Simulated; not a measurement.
# BaMgNCl: complex band structure

Wanted: the relaxed cell of BaMgNCl, its band edges and its decay constants. It is built by putting Mg for part of the Ba in the Ba2NCl structure of space group R-3m, with the volume rescaled by atomic radii. The parent structure comes from the Materials Project.

Calculated with an electronic-structure code; r2SCAN DFT, plane waves, PAW files, in the first sound run; inputs show where later runs differ.

The structure was built from a prototype and need not be the compound's stable phase.

### Step 1. Set-up

The structure is trigonal, space group R3m (No. 160). The conventional cell has a = 3.805 Å, b = 3.805 Å, c = 21.127 Å, α = 90.00°, β = 90.00°, γ = 120.00°. Mg has 3 N at 2.59 Å and 3 Cl at 3.08 Å nearest. Nearest to Ba lie 3 N at 2.59 Å and 3 Cl at 3.08 Å. Nearest to N lie 3 Ba at 2.59 Å and 3 Mg at 2.59 Å. Cl has 3 Ba at 3.08 Å and 3 Mg at 3.08 Å nearest. It derives from Ba2NCl. Mg for part of the Ba in the Ba2NCl structure of space group R-3m. Farther neighbours and most contacts between anions are not listed.

### Step 2. Relaxing the new crystal

The substituted atoms don't fit the parent's cell, so cell and atoms relax together. A small smearing keeps the run stable in case the gap closes on the way.

input.yaml

```yaml
crystal:
  lattice:
    - [1.9025555886, 1.0984409812, 7.042452576]
    - [-1.9025555886, 1.0984409812, 7.042452576]
    - [0.0, -2.1968819624, 7.042452576]
  atoms:
    - { symbol: Mg, position: [0.23145582, 0.23145582, 0.23145582] }
    - { symbol: Ba, position: [0.76854418, 0.76854418, 0.76854418] }
    - { symbol: "N", position: [0.5, 0.5, 0.5] }
    - { symbol: Cl, position: [0.0, 0.0, 0.0] }
kpoints:
  mp_grid: { grid: [6, 6, 6] }
scf:
  occupations: { method: gaussian, width: 0.03 }
hamiltonian:
  xc: r2scan
output:
  forces: true
  stress: true
relax:
  f_tol: 0.02
  max_steps: 60
  cell: {}
```

Run with:

```bash
$ dft run input.yaml --threads 2 --pin off --max-ram 4096MiB --backend cpu --events-out ev --progress --plain --runs-dir out
```

Numbers of over 12 decimals in the logs are rounded to 6 here.

Log:

```text
basis.fft_grid_basis auto: the FFT boxes are laid along the combinations [[1, 0, -1], [0, 1, -1], [0, 0, 1]] of the cell's own vectors, 3.805, 3.805 and 7.377 Å long. The dense box has 30×30×54 points. Along the cell's own vectors, as sized, it would have 54×54×54, 3.24 times as many. Of the 6 symmetry operations that the crystal satisfies within crystal.symmetry.tolerance (time reversal apart; of a slab, those that  [...]
Engine: dft, aarch64-unknown-linux-gnu
Pseudopotentials: kind: paw
Pseudopotential: Mg, paw, valence charge 10, recommended cutoff 500 eV (meta_gga), Mg.paw
Pseudopotential: Ba, paw, valence charge 10, recommended cutoff 500 eV (meta_gga), Ba.paw
Pseudopotential: N, paw, valence charge 5, recommended cutoff 500 eV (meta_gga), N.paw
Pseudopotential: Cl, paw, valence charge 7, recommended cutoff 500 eV (meta_gga), Cl.paw
Functional definition: r2SCAN
  parameter k0 = 0.174
  parameter k1 = 0.065
  parameter a1 = 4.9479
  exchange = r2scan_x(k0 = k0, k1 = k1, a1 = a1)
  correlation = r2scan_c
Crystal: 4 atoms, lattice volume = 88.306 Å³
Basis set: ecut = 500 eV, 2215 PW (Γ), FFT grids on a1−a3, a2−a3, a3, exchange–correlation on 120×120×216 points (64 copies of the dense FFT grid, shifted against one another)
Bands: 20, of which v1, the nominal top of the filled ones, is band 16 counted from 1 (15 counted from 0)
Symmetry: 6 space group operations
Space group: R3m (ITA 160), of the structure as read, at distance tolerance 4.5e-5 Å
k-points: 32 of 216 (time reversal used)
Non-local potential: Mg, projectors of the file, l = 0: 3, l = 1: 2, l = 2: 1
Non-local potential: Ba, projectors of the file, l = 0: 3, l = 1: 2, l = 2: 2, l = 3: 2
Non-local potential: N, projectors of the file, l = 0: 2, l = 1: 2, l = 2: 1
Non-local potential: Cl, projectors of the file, l = 0: 2, l = 1: 2, l = 2: 2
PAW form: soft (Blöchl's): semilocal exchange-correlation on the pseudo side does not see the compensation charge
PAW frozen core: Mg, regenerated for the run's functional (the file was generated under x = pbe(κ = 0.804, μ = 0.219515), c = pbe(β = 0.066725))
PAW frozen core: Ba, regenerated for the run's functional (the file was generated under x = pbe(κ = 0.804, μ = 0.219515), c = pbe(β = 0.066725))
PAW frozen core: N, regenerated for the run's functional (the file was generated under x = pbe(κ = 0.804, μ = 0.219515), c = pbe(β = 0.066725))
PAW frozen core: Cl, regenerated for the run's functional (the file was generated under x = pbe(κ = 0.804, μ = 0.219515), c = pbe(β = 0.066725))
PAW one-centre angular grid: Mg, 302 points (default); XC on 224 Gauss nodes
PAW one-centre angular grid: Ba, 302 points (default); XC on 160 Gauss nodes
PAW one-centre angular grid: N, 302 points (default); XC on 160 Gauss nodes
PAW one-centre angular grid: Cl, 302 points (default); XC on 160 Gauss nodes
Initial density: superposition of atomic densities (neutral atoms: chi_scale 0, normalization atom), corrected by the library's trained network
Initial wavefunctions: pseudopotential atomic-orbital guess
Functional: x = r2scan, c = r2scan; τ floored in thin density (d = 2e-4 eV/Å³)
SCF iter   1: F=—  HF=-9363.475215 eV  |F-HF|=—  |Δ(HF+E_count)|=         —  Δρ=8.31e-3  dr2=9.73e-2  dr2_τ=5.67e-2  ethr=1.77e-3  ⟨swp⟩=7.2  Hψ=3691  notcnv=0
preconditioner: auto → Resta (q_TF=auto, 2.304 Å⁻¹)  ε∞=3.5  [insulator: Δε(μ)=2.027 eV  Ē_g=11.680 eV  σ=0.030 eV  W_gap=1.00  n_scr=22 (ndim 8)  ℏωp=18.5 eV  f_vac=0.002  D(μ)=0.00/eV (n_scr^D=0)  ε∞_Penn≈3.5]
SCF iter   2: F=—  HF=-9363.579607 eV  |F-HF|=—  |Δ(HF+E_count)|=   1.04e-1  Δρ=4.69e-3  dr2=1.17e-2  dr2_τ=2.90e-3  ethr=3.04e-4  ⟨swp⟩=3.0  Hψ=1438  notcnv=0
SCF iter   3: F=—  HF=-9363.578464 eV  |F-HF|=—  |Δ(HF+E_count)|=   1.14e-3  Δρ=1.97e-3  dr2=4.37e-3  dr2_τ=2.74e-4  ethr=3.67e-5  ⟨swp⟩=2.1  Hψ=929  notcnv=0
SCF iter   4: F=—  HF=-9363.578039 eV  |F-HF|=—  |Δ(HF+E_count)|=   4.26e-4  Δρ=6.32e-4  dr2=3.65e-4  dr2_τ=3.23e-5  ethr=1.36e-5  ⟨swp⟩=2.0  Hψ=1021  notcnv=0
SCF iter   5: F=—  HF=-9363.578033 eV  |F-HF|=—  |Δ(HF+E_count)|=   5.73e-6  Δρ=1.25e-4  dr2=1.92e-5  dr2_τ=8.95e-7  ethr=1.14e-6  ⟨swp⟩=2.0  Hψ=880  notcnv=0
SCF iter   6: F=—  HF=-9363.578034 eV  |F-HF|=—  |Δ(HF+E_count)|=   5.57e-7  Δρ=2.26e-5  dr2=6.03e-7  dr2_τ=2.73e-8  ethr=6.01e-8  ⟨swp⟩=2.5  Hψ=1028  notcnv=0
SCF iter   7: F=-9363.578034 eV  HF=-9363.578034 eV  |F-HF|=3.79e-8  |Δ(HF+E_count)|=   1.88e-7  Δρ=7.99e-6  dr2=8.91e-8  dr2_τ=4.38e-9  ethr=3.13e-10  ⟨swp⟩=4.3  Hψ=2353  notcnv=0
SCF 1 converged in 7 iterations: F = -9363.578034 eV  dr2 = 8.91e-8
  greatest PAW one-centre occupation: 1.000 electrons in one spin orbital (limit 2), on the Mg atom at site 0 (counted from 0), in its partial waves of l = 0
relax step   1: F+E_penalty+E_count = -9363.57803371 eV  Δ(F+E_penalty+E_count) = +0.000e0 eV  max|allowed force component| = 2.392e0 eV/Å  Δτ_max = 0.0000 Å  P = -1.241 GPa  Ω = 88.306 Å³  (7 SCF iters, dr2 threshold 1.00e-7 eV, accepted)
Crystal: 4 atoms, lattice volume = 87.447 Å³
Initial density: handed on by an earlier stage of this run
Initial wavefunctions: those handed on with the density
iter 1 solved again at ethr=7.38e-4 eV; its pass at ethr=3.10e-3 eV (dr2=2.36e-1 eV) is discarded
SCF iter   1: F=—  HF=-9364.077783 eV  |F-HF|=—  |Δ(HF+E_count)|=         —  Δρ=1.65e-2  dr2=2.37e-1  dr2_τ=9.81e-1  ethr=7.38e-4  ⟨swp⟩=1.0  Hψ=4118  notcnv=0
automatic band count: iteration 1 solves 19 bands in place of 20: the levels show a gap, and the empty bands left out lie too high to hold charge; the band table lists the bands solved (type scf.n_extra_bands for more)
preconditioner: auto → Resta (q_TF=auto, 2.307 Å⁻¹)  ε∞=3.7  [insulator: Δε(μ)=2.420 eV  Ē_g=11.317 eV  σ=0.030 eV  W_gap=1.00  n_scr=22 (ndim 8)  ℏωp=18.6 eV  f_vac=0.006  D(μ)=0.00/eV (n_scr^D=0)  ε∞_Penn≈3.7]
SCF iter   2: F=—  HF=-9364.251571 eV  |F-HF|=—  |Δ(HF+E_count)|=   1.74e-1  Δρ=7.48e-3  dr2=3.27e-2  dr2_τ=1.21e-2  ethr=7.38e-4  ⟨swp⟩=3.0  Hψ=1145  notcnv=0
SCF iter   3: F=—  HF=-9364.252838 eV  |F-HF|=—  |Δ(HF+E_count)|=   1.27e-3  Δρ=3.75e-3  dr2=8.31e-3  dr2_τ=5.50e-4  ethr=1.02e-4  ⟨swp⟩=2.0  Hψ=1043  notcnv=0
SCF iter   4: F=—  HF=-9364.254614 eV  |F-HF|=—  |Δ(HF+E_count)|=   1.78e-3  Δρ=1.65e-3  dr2=1.81e-3  dr2_τ=9.31e-5  ethr=2.60e-5  ⟨swp⟩=3.0  Hψ=1214  notcnv=0
SCF iter   5: F=—  HF=-9364.255086 eV  |F-HF|=—  |Δ(HF+E_count)|=   4.72e-4  Δρ=4.23e-4  dr2=1.75e-4  dr2_τ=3.60e-6  ethr=5.64e-6  ⟨swp⟩=2.9  Hψ=1163  notcnv=0
[...]
SCF iter   3: F=—  HF=-9364.326304 eV  |F-HF|=—  |Δ(HF+E_count)|=   4.07e-3  Δρ=2.34e-3  dr2=6.47e-3  dr2_τ=6.46e-4  ethr=9.09e-5  ⟨swp⟩=2.7  Hψ=931  notcnv=0
SCF iter   4: F=—  HF=-9364.325667 eV  |F-HF|=—  |Δ(HF+E_count)|=   6.37e-4  Δρ=7.47e-4  dr2=5.29e-4  dr2_τ=2.34e-5  ethr=2.02e-5  ⟨swp⟩=2.0  Hψ=999  notcnv=0
SCF iter   5: F=—  HF=-9364.325725 eV  |F-HF|=—  |Δ(HF+E_count)|=   5.77e-5  Δρ=2.22e-4  dr2=5.53e-5  dr2_τ=8.56e-6  ethr=1.65e-6  ⟨swp⟩=2.1  Hψ=992  notcnv=0
SCF iter   6: F=—  HF=-9364.325736 eV  |F-HF|=—  |Δ(HF+E_count)|=   1.14e-5  Δρ=5.43e-5  dr2=3.59e-6  dr2_τ=9.09e-8  ethr=1.73e-7  ⟨swp⟩=2.0  Hψ=886  notcnv=0
SCF iter   7: F=-9364.325738 eV  HF=-9364.325738 eV  |F-HF|=3.11e-8  |Δ(HF+E_count)|=   1.70e-6  Δρ=8.34e-6  dr2=5.69e-8  dr2_τ=3.37e-9  ethr=1.25e-9  ⟨swp⟩=3.2  Hψ=2706  notcnv=0
SCF 3 converged in 7 iterations: F = -9364.325738 eV  dr2 = 5.69e-8
relax step   3: F+E_penalty+E_count = -9364.32573808 eV  Δ(F+E_penalty+E_count) = -7.061e-2 eV  max|allowed force component| = 9.248e-1 eV/Å  Δτ_max = 0.1959 Å  P = -3.516 GPa  Ω = 84.263 Å³  energy of the carried Pulay correction = +4.814e-4 eV  (7 SCF iters, dr2 threshold 4.00e-7 eV, accepted)
[...]
relax step   4: F+E_penalty+E_count = -9364.42564879 eV  Δ(F+E_penalty+E_count) = -9.991e-2 eV  max|allowed force component| = 4.974e-1 eV/Å  Δτ_max = 0.0637 Å  P = -0.425 GPa  Ω = 81.325 Å³  energy of the carried Pulay correction = +8.456e-4 eV  (7 SCF iters, dr2 threshold 4.00e-7 eV, accepted)
[...]
relax step   5: F+E_penalty+E_count = -9364.44598921 eV  Δ(F+E_penalty+E_count) = -2.034e-2 eV  max|allowed force component| = 2.824e-1 eV/Å  Δτ_max = 0.0396 Å  P = -0.223 GPa  Ω = 80.635 Å³  energy of the carried Pulay correction = +9.330e-4 eV  (6 SCF iters, dr2 threshold 4.00e-7 eV, accepted)
[...]
relax step   6: F+E_penalty+E_count = -9364.46097806 eV  Δ(F+E_penalty+E_count) = -1.499e-2 eV  max|allowed force component| = 1.732e-1 eV/Å  Δτ_max = 0.0544 Å  P = +0.388 GPa  Ω = 79.180 Å³  energy of the carried Pulay correction = +1.120e-3 eV  (7 SCF iters, dr2 threshold 4.00e-7 eV, accepted)
[...]
relax step   7: F+E_penalty+E_count = -9364.46483570 eV  Δ(F+E_penalty+E_count) = -3.858e-3 eV  max|allowed force component| = 8.654e-2 eV/Å  Δτ_max = 0.0227 Å  P = +0.240 GPa  Ω = 79.287 Å³  energy of the carried Pulay correction = +1.106e-3 eV  (6 SCF iters, dr2 threshold 4.00e-7 eV, accepted)
[...]
relax step   8: F+E_penalty+E_count = -9364.46574124 eV  Δ(F+E_penalty+E_count) = -9.055e-4 eV  max|allowed force component| = 4.251e-2 eV/Å  Δτ_max = 0.0134 Å  P = -0.060 GPa  Ω = 79.730 Å³  energy of the carried Pulay correction = +1.049e-3 eV  (6 SCF iters, dr2 threshold 4.00e-7 eV, accepted)
[...]
relax step   9: F+E_penalty+E_count = -9364.46592862 eV  Δ(F+E_penalty+E_count) = -1.874e-4 eV  max|allowed force component| = 1.476e-3 eV/Å  Δτ_max = 0.0037 Å  P = +0.010 GPa  Ω = 79.619 Å³  energy of the carried Pulay correction = +1.063e-3 eV  (5 SCF iters, dr2 threshold 1.13e-7 eV, accepted)
Basis set: ecut = 500 eV, 2035 PW (Γ), FFT grids on a1−a3, a2−a3, a3, exchange–correlation on 108×108×216 points (64 copies of the dense FFT grid, shifted against one another)
Initial wavefunctions: pseudopotential atomic-orbital guess (no wavefunctions were taken with the density)
iter 1 solved again at ethr=4.10e-7 eV; its pass at ethr=3.10e-3 eV (dr2=1.31e-4 eV) is discarded
SCF iter   1: F=—  HF=-9364.464784 eV  |F-HF|=—  |Δ(HF+E_count)|=         —  Δρ=1.13e-4  dr2=1.00e-6  dr2_τ=4.96e-6  ethr=4.10e-7  ⟨swp⟩=3.1  Hψ=5484  notcnv=0
preconditioner: auto → Resta (q_TF=auto, 2.344 Å⁻¹)  ε∞=3.6  [insulator: Δε(μ)=2.405 eV  Ē_g=12.055 eV  σ=0.030 eV  W_gap=1.00  n_scr=22 (ndim 8)  ℏωp=19.5 eV  f_vac=0.003  D(μ)=0.00/eV (n_scr^D=0)  ε∞_Penn≈3.6]
SCF iter   2: F=—  HF=-9364.464790 eV  |F-HF|=—  |Δ(HF+E_count)|=   6.25e-6  Δρ=5.94e-5  dr2=3.14e-7  dr2_τ=3.39e-7  ethr=3.14e-9  ⟨swp⟩=2.0  Hψ=1152  notcnv=0
SCF iter   3: F=—  HF=-9364.464792 eV  |F-HF|=—  |Δ(HF+E_count)|=   1.37e-6  Δρ=1.20e-5  dr2=1.29e-7  dr2_τ=1.63e-8  ethr=9.80e-10  ⟨swp⟩=2.0  Hψ=992  notcnv=0
SCF iter   4: F=—  HF=-9364.464792 eV  |F-HF|=—  |Δ(HF+E_count)|=   1.12e-9  Δρ=2.41e-6  dr2=3.58e-9  dr2_τ=4.07e-10  ethr=4.03e-10  ⟨swp⟩=2.0  Hψ=860  notcnv=0
SCF iter   5: F=—  HF=-9364.464792 eV  |F-HF|=—  |Δ(HF+E_count)|=   3.01e-9  Δρ=7.34e-7  dr2=4.98e-10  dr2_τ=2.51e-11  ethr=1.12e-11  ⟨swp⟩=2.0  Hψ=994  notcnv=0
SCF iter   6: F=-9364.464792 eV  HF=-9364.464792 eV  |F-HF|=3.64e-12  |Δ(HF+E_count)|=  1.69e-10  Δρ=1.39e-7  dr2=1.52e-11  dr2_τ=1.22e-12  ethr=1.00e-12  ⟨swp⟩=3.3  Hψ=2812  notcnv=0
SCF 10 converged in 6 iterations: F = -9364.464792 eV  dr2 = 1.52e-11
relax step  10: F+E_penalty+E_count = -9364.46479172 eV  Δ(F+E_penalty+E_count) = +1.137e-3 eV  max|allowed force component| = 1.903e-3 eV/Å  Δτ_max = 0.0000 Å  P = +0.014 GPa  Ω = 79.619 Å³  stress off target by 1.77e-2 GPa  SCF on the basis re-selected at this cell (its energy is not comparable with the rows above)  (6 SCF iters)
basis re-selected at this cell: Δ(F+E_penalty+E_count) = +1.137e-3 eV, ΔP = +0.004 GPa vs the last step (what re-selecting the basis moved, of the pressure what is left beyond the Pulay correction that the steps carried, after the strain that the cell walked since its last selection, with what the two solves' SCF thresholds leave and, on support functions, any second-order correction that the steps lacked; it is no measure of the basis error at this ecutwfc). The dense FFT grid was sized anew with the basis: this SCF ran on 27×27×54 points, the steps before it on 30×30×54, so part of this shift can come from that change (see relax.cell in the input reference). [rest of the remark cut]
SCF converged after 6 iterations
Free energy (F): -9364.464792 eV
Harris-Foulkes:  -9364.464792 eV  (|F-HF|=3.64e-12)
Internal energy: -9364.464792 eV  (E = F + TS)
E sigma→0 (E₀):  -9364.464792 eV
Fermi energy:    8.875519 eV
--- Per-component energies (eV) ---
  E_band       = -373.533389
  E_kinetic    = 538.056510
  E_local      = -2378.790243  (includes V_loc(G=0)·N_el)
  E_nonlocal   = 225.229261
  E_hartree    = 861.894438
  E_xc         = -350.612060
  E_vxc        = -409.970298  (∫ρ·V_xc dr)
  E_paw        = -6343.283620  (= ΣΔE_a)
  E_vpaw       = -93.763398  (= ΣTr[D̂ρ^β])
  E_aug_tail   = 0.000053  (compensation charges beyond the density's cutoff)
  E_vtau       = 21.915837  (kinetic-family band-sum trace: ∫τ·v_τ [+ j·A + Jᵃ·Aᵃ] dr)
  E_ewald      = -1916.837367
  E_core_change = -0.121764  (= ΣΔE_core)
  E_smearing   = -0.000000  (= −TS)
  E_closure    = 0.000000  (closes the sum)
  Σ components = -9364.464792   (vs F -9364.464792, Δ=0.00e0)
--- Forces (eV/Å), atoms counted from 1 ---
  atom   1  Mg    -0.00000000     0.00000000     0.00076092
  atom   2  Ba    -0.00000000     0.00000000    -0.00190821
  atom   3  N      0.00000000    -0.00000000     0.00070838
  atom   4  Cl    -0.00000000     0.00000000     0.00041947
  max |Σ_I F_I| component: 1.94e-5 eV/Å
--- Stress (GPa, compression-positive) ---
        0.017657       0.000000      -0.000000
        0.000000       0.017657      -0.000000
       -0.000000      -0.000000       0.005790
  P = ⅓ Tr σ = 0.0137 GPa (0.137 kbar)
--- Relaxed structure (9 steps of the walk, 9 accepted, 1 SCFs on fresh bases) ---
  F+E_penalty+E_count = -9364.46479172 eV   max|allowed force component| = 1.903e-3 eV/Å   (the final SCF, on the basis selected at the relaxed cell)
  cell:  # Å, volume = 79.6194 Å³
    - [1.823828, 1.052988, 6.909719]
    - [-1.823828, 1.052988, 6.909719]
    - [-5.437501148125258e-17, -2.105975, 6.909719]
  atoms:
    - { symbol: Mg, position: [0.228200, 0.228200, 0.228200] }
    - { symbol: Ba, position: [0.773438, 0.773438, 0.773438] }
    - { symbol: N, position: [0.514909, 0.514909, 0.514909] }
    - { symbol: Cl, position: [-0.016547, -0.016547, -0.016547] }
```

Run time: 68 s. Hardware: 2 threads of Arm Neoverse V1, shared host; peak memory 0.56 GiB.

Relaxation path:

| step | energy less that of the first step (eV) | largest force component (eV/Å) | pressure (GPa) | volume (Å³) |
| --- | --- | --- | --- | --- |
| 1 | 0.0000 | 2.3922 | -1.24 | 88.31 |
| 2 | -0.6771 | 0.9063 | -2.73 | 87.45 |
| 3 | -0.7477 | 0.9248 | -3.52 | 84.26 |
| 4 | -0.8476 | 0.4974 | -0.43 | 81.32 |
| 5 | -0.8680 | 0.2824 | -0.22 | 80.63 |
| 6 | -0.8829 | 0.1732 | 0.39 | 79.18 |
| 7 | -0.8868 | 0.0865 | 0.24 | 79.29 |
| 8 | -0.8877 | 0.0425 | -0.06 | 79.73 |
| 9 | -0.8879 | 0.0015 | 0.01 | 79.62 |
| 10* | -0.8868 | 0.0019 | 0.01 | 79.62 |

Relaxation steps marked * repeat the geometry before them on a plane-wave basis chosen anew for their cell, so energy and pressure can jump there.

The run keeps the 6 symmetry operations that it works with, so distortions that break them were not tested.

| conventional cell, symmetrised | before | after | change |
| --- | --- | --- | --- |
| a (Å) | 3.805 | 3.648 | -4.1 % |
| b (Å) | 3.805 | 3.648 | -4.1 % |
| c (Å) | 21.127 | 20.729 | -1.9 % |
| volume (Å³/atom) | 22.08 | 19.90 | -9.8 % |

The atoms that moved most (Å, as changes of fractional coordinates times the final cell):

| atom | dx | dy | dz | length |
| --- | --- | --- | --- | --- |
| Cl4 | 0.000 | 0.000 | -0.343 | 0.343 |
| N3 | 0.000 | 0.000 | 0.309 | 0.309 |
| Ba2 | 0.000 | 0.000 | 0.101 | 0.101 |
| Mg1 | 0.000 | 0.000 | -0.067 | 0.067 |

Final coordinates:

```xyz
4
Lattice="1.8238 1.0530 6.9097 -1.8238 1.0530 6.9097 0.0000 -2.1060 6.9097" Properties=species:S:1:pos:R:3 pbc="T T T"
Mg    0.0000    0.0000    4.7304
Ba    0.0000    0.0000   16.0327
N     0.0000    0.0000   10.6736
Cl    0.0000    0.0000   -0.3430
```

This step gave:

* free energy: -9364.4648 eV
* Fermi energy: 8.876 eV
* pressure: 0.01370 GPa

The largest force component on a free atom ends at 0.0019 eV/Å.

(Continued in part 2 of 3.)

[Logs are printed without paths, hosts, clocks, repeated set-up lines and the standing remarks that a program may print on its own settings, such as how far it seeks lower states.]

[Hosts, paths, dates, database ids (printed as entryN), source tags and the programs' standing remarks are cut or masked in the printed files.]
